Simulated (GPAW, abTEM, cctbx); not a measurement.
## AlN with Mg on a Al site: the scripts behind a bonding study

Short scripts, each with its output. The cell is our own: AlN with Mg on a Al site, neutral, in a cell of 16 atoms, repeated periodically, so this is a dense ordered array of defects; cell and atoms are relaxed.

## 1. Relax the structure

```text
cell
1.0
     0.000000000    4.400000000    4.400000000
     4.400000000    0.000000000    4.400000000
     4.400000000    4.400000000    0.000000000
Mg N Al
1 8 7
Direct
0.000000000 0.000000000 0.000000000
0.875000000 0.375000000 0.875000000
0.875000000 0.875000000 0.875000000
0.375000000 0.875000000 0.875000000
0.375000000 0.375000000 0.875000000
0.875000000 0.875000000 0.375000000
0.875000000 0.375000000 0.375000000
0.375000000 0.375000000 0.375000000
0.375000000 0.875000000 0.375000000
0.000000000 0.500000000 0.000000000
0.500000000 0.500000000 0.000000000
0.500000000 0.000000000 0.000000000
0.000000000 0.500000000 0.500000000
0.000000000 0.000000000 0.500000000
0.500000000 0.000000000 0.500000000
0.500000000 0.500000000 0.500000000
```

```python
from ase.constraints import FixSymmetry
from ase.filters import FrechetCellFilter
from ase.io import read, write
from ase.optimize import BFGS
from ase.parallel import parprint
from gpaw import GPAW, PW, FermiDirac

atoms = read("start.vasp")
atoms.set_initial_magnetic_moments([0.05, 0.05, 0.05, 0.05, 0.05, 0.05, 0.05, 0.05, 0.05, 0.05, 0.05, 0.05, 0.05, 0.05, 0.05, 0.05])
atoms.set_constraint(FixSymmetry(atoms))
atoms.calc = GPAW(mode=PW(900), xc="PBE", kpts={"size": (3, 3, 3), "gamma": True},
                 occupations=FermiDirac(0.1), maxiter=120, symmetry={"tolerance": 1e-5}, txt="relax.txt")
BFGS(FrechetCellFilter(atoms), maxstep=0.15).run(fmax=0.04, steps=60)
parprint("cell  %.4f %.4f %.4f  %.2f %.2f %.2f" % tuple(atoms.cell.cellpar()))
parprint("volume %.3f A^3, largest force %.3f eV/A, largest stress %.2f GPa" % (atoms.get_volume(), abs(atoms.get_forces()).max(), 160.218 * abs(atoms.get_stress()).max()))
atoms.set_constraint()
write("relaxed.vasp", atoms, direct=True)
```

```console
$ OMP_NUM_THREADS=1 mpirun -n 8 gpaw python run.py > gpaw.log
```

```text
      Step        Energy          fmax
BFGS:    0     -112.730869        2.422477
BFGS:    1     -113.013127        1.528338
BFGS:    2     -113.233788        0.415101
BFGS:    3     -113.247192        0.397352
BFGS:    4     -113.265341        0.350082
BFGS:    5     -113.289418        0.323949
BFGS:    6     -113.319056        0.285451
BFGS:    7     -113.341106        0.243820
BFGS:    8     -113.348825        0.115375
BFGS:    9     -113.350128        0.031229
cell  6.3010 6.3010 6.3010  60.00 60.00 60.00
volume 176.892 A^3, largest force 0.031 eV/A, largest stress 0.07 GPa
```

Time: 4.5 min on 8 cores of Arm Neoverse V2 (shared host), peak memory 4.5 GiB.

## 2. Build the all-electron density and subtract free atoms

```text
cell
1.0
     0.000000000    4.455461455    4.455461455
     4.455461455    0.000000000    4.455461455
     4.455461455    4.455461455    0.000000000
Al Mg N
7 1 8
Direct
0.500240240 0.500240240 0.999759760
0.500240240 0.999759760 0.500240240
0.999759760 0.500240240 0.500240240
0.500240240 0.999759760 0.999759760
0.999759760 0.500240240 0.999759760
0.999759760 0.999759760 0.500240240
0.500000000 0.500000000 0.500000000
0.000000000 0.000000000 0.000000000
0.604485910 0.131838030 0.131838030
0.131838030 0.604485910 0.131838030
0.131838030 0.131838030 0.604485910
0.625103400 0.625103400 0.625103400
0.131838030 0.131838030 0.131838030
0.625103400 0.625103400 0.124689800
0.625103400 0.124689800 0.625103400
0.124689800 0.625103400 0.625103400
```

```python
import numpy as np
from ase.io import read
from ase.units import Bohr
from gpaw import GPAW, PW, FermiDirac
from gpaw.calculator import GPAW as OldGPAW
from gpaw.mpi import serial_comm, world
from scipy.special import erfc
from scipy.spatial import cKDTree

atoms = read("cell.vasp")
atoms.set_initial_magnetic_moments([0.05, 0.05, 0.05, 0.05, 0.05, 0.05, 0.05, 0.05, 0.05, 0.05, 0.05, 0.05, 0.05, 0.05, 0.05, 0.05])
atoms.calc = GPAW(mode=PW(550), xc="PBE", kpts={"size": (4, 4, 4), "gamma": True},
                 occupations=FermiDirac(0.1), maxiter=120, symmetry={"tolerance": 1e-5}, txt="scf.txt")
atoms.get_potential_energy()
rho = atoms.calc.get_all_electron_density(gridrefinement=2)
moments = atoms.get_magnetic_moments() if atoms.calc.get_number_of_spins() == 2 else np.zeros(len(atoms))
total = atoms.get_magnetic_moment() if moments.any() else 0.0
if world.rank == 0:
    free = OldGPAW(mode=PW(550), xc="PBE", txt=None, communicator=serial_comm)
    neutral = atoms.copy()
    neutral.set_initial_magnetic_moments(None)
    free.initialize(neutral)
    free.set_positions(neutral)
    drho = rho - free.get_all_electron_density(gridrefinement=2)
    # GPAW starts from confined atoms: exchange their smooth part for that of the datasets' free atoms
    h = np.stack(np.meshgrid(*[np.fft.fftfreq(n, 1 / n) for n in drho.shape], indexing="ij"), -1)
    gabs = np.linalg.norm(h @ atoms.cell.reciprocal(), axis=-1)
    tails = np.fft.fftn(free.get_pseudo_density(gridrefinement=2))
    g, form, v0 = np.linspace(0, gabs.max(), 1500), {}, 0
    for e in set(atoms.symbols):
        idx = atoms.symbols.search(e)
        d = free.setups[idx[0]].data
        r, w = d.rgd.r_g * Bohr, d.rgd.r_g**2 * d.rgd.dr_g
        j0 = np.sinc(2 * g[:, None] * r)
        smooth = sum(f * p**2 for f, p in zip(d.f_j, d.phit_jg)) + np.sqrt(4 * np.pi) * d.nct_g
        full = sum(f * p**2 for f, p in zip(d.f_j, d.phi_jg)) + np.sqrt(4 * np.pi) * d.nc_g
        phase = sum(np.exp(-2j * np.pi * h @ s) for s in atoms.get_scaled_positions()[idx])
        tails -= np.interp(gabs, g, j0 @ (smooth * w)) * phase * drho.size / atoms.get_volume()
        form[e] = j0 @ (full * w)
        v0 += 2 * np.pi / 3 * 14.3996 * (full * w * r**2).sum() * len(idx)  # V A^3
    tails *= 0.5 * erfc((gabs - 1.8) / 0.25)  # the tails differ at long wavelengths alone
    drho += np.fft.ifftn(tails).real  # crystal minus superposed spherical free atoms
    np.save("drho.npy", drho)
    dv = atoms.get_volume() / drho.size
    print("grid", drho.shape, " electrons %.3f" % (rho.sum() * dv), " moved by bonding %.3f e" % (abs(drho).sum() * dv / 2))
    pts = np.indices(drho.shape).reshape(3, -1).T / drho.shape @ atoms.cell
    shifts = (np.indices((3, 3, 3)).reshape(3, -1).T - 1) @ atoms.cell
    images = (atoms.positions[None] + shifts[:, None]).reshape(-1, 3)
    dist, idx = cKDTree(images).query(pts, k=4)
    out = drho.ravel()[dist[:, 0] > 0.5]
    print("deformation density beyond 0.5 A of the nuclei: max %.3f, min %.3f e/A^3" % (out.max(), out.min()))
    tie = dist < dist[:, :1] + 1e-4
    q = -np.bincount((idx % len(atoms))[tie], (drho.ravel()[:, None] / tie.sum(1, keepdims=True) * tie)[tie], len(atoms)) * dv
    print("atom        x       y       z   Voronoi charge  moment")
    for a, s, c, m in zip(atoms, atoms.get_scaled_positions(), q, moments):
        print("%-2s%-3d %7.4f %7.4f %7.4f %10.3f %10.2f" % (a.symbol, a.index + 1, *s, c, m))
    np.savez("free.npz", g=g, **form)
    print("mean inner potential of superposed free atoms %.3f V" % (v0 / atoms.get_volume()))
    print("total magnetic moment %.3f muB" % total)
```

```console
$ OMP_NUM_THREADS=1 mpirun -n 8 gpaw python run.py > gpaw.log
```

```text
grid (70, 70, 70)  electrons 159.000  moved by bonding 5.006 e
deformation density beyond 0.5 A of the nuclei: max 0.286, min -0.113 e/A^3
atom        x       y       z   Voronoi charge  moment
Al1    0.5002  0.5002  0.9998      0.449       0.00
Al2    0.5002  0.9998  0.5002      0.449       0.00
Al3    0.9998  0.5002  0.5002      0.449       0.00
Al4    0.5002  0.9998  0.9998      0.449       0.00
Al5    0.9998  0.5002  0.9998      0.449       0.00
Al6    0.9998  0.9998  0.5002      0.449       0.00
Al7    0.5000  0.5000  0.5000      0.478       0.00
Mg8    0.0000  0.0000  0.0000      0.411       0.02
N 9    0.6045  0.1318  0.1318     -0.440       0.07
N 10   0.1318  0.6045  0.1318     -0.440       0.07
N 11   0.1318  0.1318  0.6045     -0.440       0.07
N 12   0.6251  0.6251  0.6251     -0.456       0.00
N 13   0.1318  0.1318  0.1318     -0.439       0.07
N 14   0.6251  0.6251  0.1247     -0.456       0.00
N 15   0.6251  0.1247  0.6251     -0.456       0.00
N 16   0.1247  0.6251  0.6251     -0.456       0.00
mean inner potential of superposed free atoms 17.463 V
total magnetic moment 0.800 muB
```

Time: 42 s.

## 3. Fourier-transform the difference

```python
from cctbx import adptbx, crystal, miller, xray
from cctbx.eltbx import tiny_pse
import numpy as np

cs = crystal.symmetry(unit_cell=(8.9109, 8.9109, 8.9109, 90, 90, 90), space_group_symbol='Hall: F -4 2 3')  # F-43m
atoms = [  # label, site, U (iso, or U11 U22 U33 U12 U13 U23 in A^2), occupancy
    ("Al1", (0.25, 0.25, 0.50024), 0.0000, 1),
    ("Al2", (0.5, 0, 0), 0.0000, 1),
    ("Mg1", (0, 0, 0), 0.0000, 1),
    ("N1", (0.13184, 0.86816, 0.86816), 0.0000, 1),
    ("N2", (0.1251, 0.1251, 0.6251), 0.0000, 1),
]
xs = xray.structure(crystal_symmetry=cs)
for label, site, u, occ in atoms:
    u = adptbx.u_cif_as_u_star(cs.unit_cell(), u) if isinstance(u, tuple) else u
    xs.add_scatterer(xray.scatterer(label, site=site, u=u, occupancy=occ))
xs.scattering_type_registry(table="wk1995")
drho = np.load("drho.npy")
T = np.array([[-1, 1, 1], [1, -1, 1], [1, 1, -1]])  # conventional axes in terms of the primitive ones
dF = np.fft.ifftn(drho) * 707.56780  # electrons a conventional cell, indexed by primitive hkl
ms = miller.build_set(cs, anomalous_flag=False, d_min=0.9).sort("resolution")
iam = ms.structure_factors_from_scatterers(xs, algorithm="direct").f_calc()
p1 = xs.expand_to_p1()
z = np.array([tiny_pse.table(sc.scattering_type).atomic_number() for sc in p1.scatterers()])
x = np.array(p1.sites_frac())
free = np.load("free.npz")
print("static structure factors of the conventional cell: F in electrons, V (Mott-Bethe) in volts")
print("   h  k  l      d  |F| table  |F| free   |F| DFT   change   |V| free  |V| DFT  change %")
for h, d, table in list(zip(ms.indices(), ms.d_spacings().data(), iam.data()))[:18]:
    df = dF[tuple(np.rint(np.linalg.solve(T, h)).astype(int))]
    phase = np.exp(2j * np.pi * x @ h)
    f = sum(np.interp(1 / d, free["g"], free[sc.scattering_type]) * p for sc, p in zip(p1.scatterers(), phase))
    fz = (z * phase).sum()
    c = 14.3996 * d * d / (np.pi * cs.unit_cell().volume())
    v0, v1 = abs(fz - f) * c, abs(fz - f - df) * c
    print("%4d%3d%3d %7.4f %9.3f %9.3f %9.3f %8.3f %9.3f %8.3f %8s" % (h + (d, abs(table), abs(f), abs(f + df), abs(f + df) - abs(f), v0, v1, "%.1f" % (100 * (v1 / v0 - 1)) if v0 > 0.02 else "-")))
```

```console
$ python run.py
```

```text
static structure factors of the conventional cell: F in electrons, V (Mott-Bethe) in volts
   h  k  l      d  |F| table  |F| free   |F| DFT   change   |V| free  |V| DFT  change %
   1  1  1  5.1447     8.524     8.444     8.835    0.391     0.281    0.226    -19.4
   0  2  0  4.4554    11.190    11.107    11.765    0.658     0.341    0.256    -24.8
   0  2  2  3.1505     1.491     1.531     1.448   -0.083     0.106    0.111      5.1
   1  3  1  2.6867     3.026     3.069     3.158    0.089     0.120    0.119     -1.2
   2  2  2  2.5724   329.282   329.200   335.680    6.480     5.987    5.686     -5.0
   0  4  0  2.2277   147.171   147.434   138.795   -8.639     1.357    1.635     20.5
   1  3  3  2.0443     5.164     5.119     5.608    0.489     0.102    0.089    -13.2
   0  4  2  1.9925     3.683     3.615     3.981    0.366     0.051    0.042    -18.3
   2  4  2  1.8189     9.869     9.875    10.324    0.449     0.215    0.205     -4.4
   3  3  3  1.7149    11.810    11.842    12.139    0.297     0.252    0.247     -2.1
   1  5  1  1.7149     7.215     7.192     7.446    0.254     0.144    0.139     -3.2
   0  4  4  1.5752   339.755   339.149   339.954    0.805     4.719    4.706     -0.3
   1  5  3  1.5062     4.922     4.951     4.881   -0.070     0.094    0.095      1.1
   2  4  4  1.4852     5.942     5.971     5.882   -0.089     0.113    0.115      1.6
   0  6  0  1.4851     9.941     9.930    10.018    0.088     0.215    0.214     -0.6
   0  6  2  1.4089     2.974     2.995     2.705   -0.290     0.044    0.048      8.4
   3  5  3  1.3589     2.294     2.307     2.117   -0.190     0.036    0.040     12.0
   2  6  2  1.3434   238.395   237.729   236.729   -1.001     2.736    2.753      0.6
```

Time: 0.35 s on 1 core of Arm Neoverse V2 (shared host), peak memory 0.08 GiB.

## 4. Rock the beam across one reflection

```python
import abtem
import numpy as np
from ase.build import make_supercell
from ase.io import read

abtem.config.set({"dask.lazy": False, "fft": "fftw", "diagnostics.progress_bar": False})
M = [[-1, 1, -1], [-1, 1, 1], [1, 1, -1]]  # rows: x, y and beam direction in the primitive cell's axes
unit = make_supercell(read("cell.vasp"), M)
unit.set_cell(list(unit.cell.lengths()) + [90, 90, 90], scale_atoms=True)
unit.positions[:, 2] += 0.5275  # keeps atomic planes off the slice boundaries
unit.wrap()
slab = unit * (1, 1, 80)
print(slab.get_chemical_formula(), "| box %.2f x %.2f x %.2f A" % tuple(slab.cell.lengths()))

# change of the potential by bonding, from the DFT deformation density (Poisson's equation term by term)
drho = np.load("drho.npy")
prim = read("cell.vasp")
h = np.stack(np.meshgrid(*[np.fft.fftfreq(n, 1 / n) for n in drho.shape], indexing="ij"), -1).reshape(-1, 3).astype(int)
g2 = ((h @ prim.cell.reciprocal()) ** 2).sum(1)
keep = (g2 > 0) & (g2 < 2.5**2)
shape = (199, 199, 52)
vg = np.zeros(shape, complex)
hm = h[keep] @ np.array(M).T
move = np.exp(-2j * np.pi * hm[:, 2] * (0.5275 / unit.cell[2, 2] - 0.5 / shape[2]))  # the same shift, sampled at mid-points
vg[tuple(hm.T % np.array(shape)[:, None])] = -14.3996 / np.pi * (np.fft.fftn(drho).ravel() / drho.size)[keep] / g2[keep] * move
dV = np.fft.ifftn(vg).real * vg.size
dV = dV.reshape(199, 199, 4, 13).mean(3) * unit.cell[2, 2] / 4  # V A, projected in each slice
dV = np.tile(dV.transpose(2, 0, 1), (80, 1, 1))


def build(atoms):
    p = abtem.Potential(atoms, gpts=(199, 199), slice_thickness=[slab.cell[2, 2] / 320] * 320,
                        parametrization="lobato", projection="infinite", exit_planes=80).build()
    p.array[:] += BONDING * dV
    return p


def potentials():
    yield build(slab)  # atoms at rest


for label, BONDING in (("IAM", 0.0), ("DFT", 1.0)):
    print("=====", label)
    potential = build(slab)
    print("grid", potential.gpts, "slices", potential.num_slices)
    thickness = potential.exit_thicknesses
    h = np.array(M) @ np.linalg.solve(np.array([[-1, 1, 1], [1, -1, 1], [1, 1, -1]]), [2, 0, 0])
    ix, iy = round(h[0]) * 1, round(h[1]) * 1
    gxy = h[:2] / unit.cell.lengths()[:2]
    along = gxy / np.hypot(*gxy)
    across = np.array([-along[1], along[0]])
    bragg = 500 * abtem.PlaneWave(energy=200000).wavelength * np.hypot(*gxy)
    print("Bragg angle %.3f mrad; beam tilted 37 mrad off the zone axis across the row" % bragg)
    print("dark-field intensity of 2 0 0 against tilt along the row, in Bragg angles")
    print("  t (A)" + "".join("%8.2f" % s for s in [0.2, 0.4, 0.6, 0.8, 1.0, 1.2, 1.4, 1.6, 1.8, 2.0, 2.2, 2.4, 2.6]))
    rows = []
    row = [(n * ix, n * iy) for n in range(-8, 9)]
    for s in [0.2, 0.4, 0.6, 0.8, 1.0, 1.2, 1.4, 1.6, 1.8, 2.0, 2.2, 2.4, 2.6]:
        tilt = -s * bragg * along + 37 * across
        dp = abtem.PlaneWave(energy=200000, tilt=tuple(tilt)).multislice(potential).diffraction_patterns(max_angle="valid").array
        rows.append(dp[:, dp.shape[1] // 2 + ix, dp.shape[2] // 2 + iy])
        if s == 1.0:
            cx, cy = dp.shape[1] // 2, dp.shape[2] // 2
            share = sum(dp[:, cx + i, cy + j] for i, j in row if abs(i) < cx and abs(j) < cy) / dp.sum(axis=(1, 2))
            total = dp.sum(axis=(1, 2))
    for t, a in list(zip(thickness, np.array(rows).T))[1:]:
        print("%7.1f" % t + "".join("%8.4f" % v for v in a))
    print("at the Bragg tilt, share in the row:", share[1:].round(3).tolist(), "total:", total[1:].round(3).tolist())
```

```console
$ python run.py
```

```text
Al2240Mg320N2560 | box 8.91 x 8.91 x 712.87 A
===== IAM
grid (199, 199) slices 320
Bragg angle 2.814 mrad; beam tilted 37 mrad off the zone axis across the row
dark-field intensity of 2 0 0 against tilt along the row, in Bragg angles
  t (A)    0.20    0.40    0.60    0.80    1.00    1.20    1.40    1.60    1.80    2.00    2.20    2.40    2.60
  178.2  0.0014  0.0014  0.0014  0.0015  0.0015  0.0014  0.0014  0.0014  0.0014  0.0013  0.0013  0.0013  0.0012
  356.4  0.0053  0.0067  0.0076  0.0079  0.0079  0.0079  0.0075  0.0065  0.0052  0.0042  0.0036  0.0033  0.0030
  534.7  0.0108  0.0138  0.0174  0.0191  0.0185  0.0191  0.0169  0.0135  0.0108  0.0078  0.0050  0.0038  0.0028
  712.9  0.0158  0.0222  0.0298  0.0310  0.0279  0.0310  0.0289  0.0217  0.0159  0.0126  0.0056  0.0023  0.0014
at the Bragg tilt, share in the row: [0.9580000042915344, 0.9160000085830688, 0.902999997138977, 0.8820000290870667] total: [0.9990000128746033, 0.9990000128746033, 0.9990000128746033, 0.9980000257492065]
===== DFT
grid (199, 199) slices 320
Bragg angle 2.814 mrad; beam tilted 37 mrad off the zone axis across the row
dark-field intensity of 2 0 0 against tilt along the row, in Bragg angles
  t (A)    0.20    0.40    0.60    0.80    1.00    1.20    1.40    1.60    1.80    2.00    2.20    2.40    2.60
  178.2  0.0007  0.0007  0.0007  0.0007  0.0007  0.0007  0.0007  0.0007  0.0007  0.0007  0.0006  0.0006  0.0006
  356.4  0.0026  0.0035  0.0041  0.0043  0.0043  0.0043  0.0040  0.0033  0.0025  0.0019  0.0016  0.0014  0.0013
  534.7  0.0053  0.0069  0.0093  0.0104  0.0099  0.0103  0.0089  0.0067  0.0053  0.0037  0.0023  0.0017  0.0012
  712.9  0.0074  0.0112  0.0160  0.0164  0.0141  0.0164  0.0154  0.0108  0.0074  0.0062  0.0027  0.0011  0.0009
at the Bragg tilt, share in the row: [0.9570000171661377, 0.9129999876022339, 0.9020000100135803, 0.8820000290870667] total: [0.9990000128746033, 0.9990000128746033, 0.9990000128746033, 0.9980000257492065]
```

Time: 84 s.

[Outputs are excerpts: Python notices, other lines and further rows are left out; steps that failed or that the build refused (PBEsol, TPSS) are not shown.]

[Logs are printed without paths, hosts, clocks, repeated set-up lines and the standing remarks that a program may print on its own settings, such as how far it seeks lower states.]
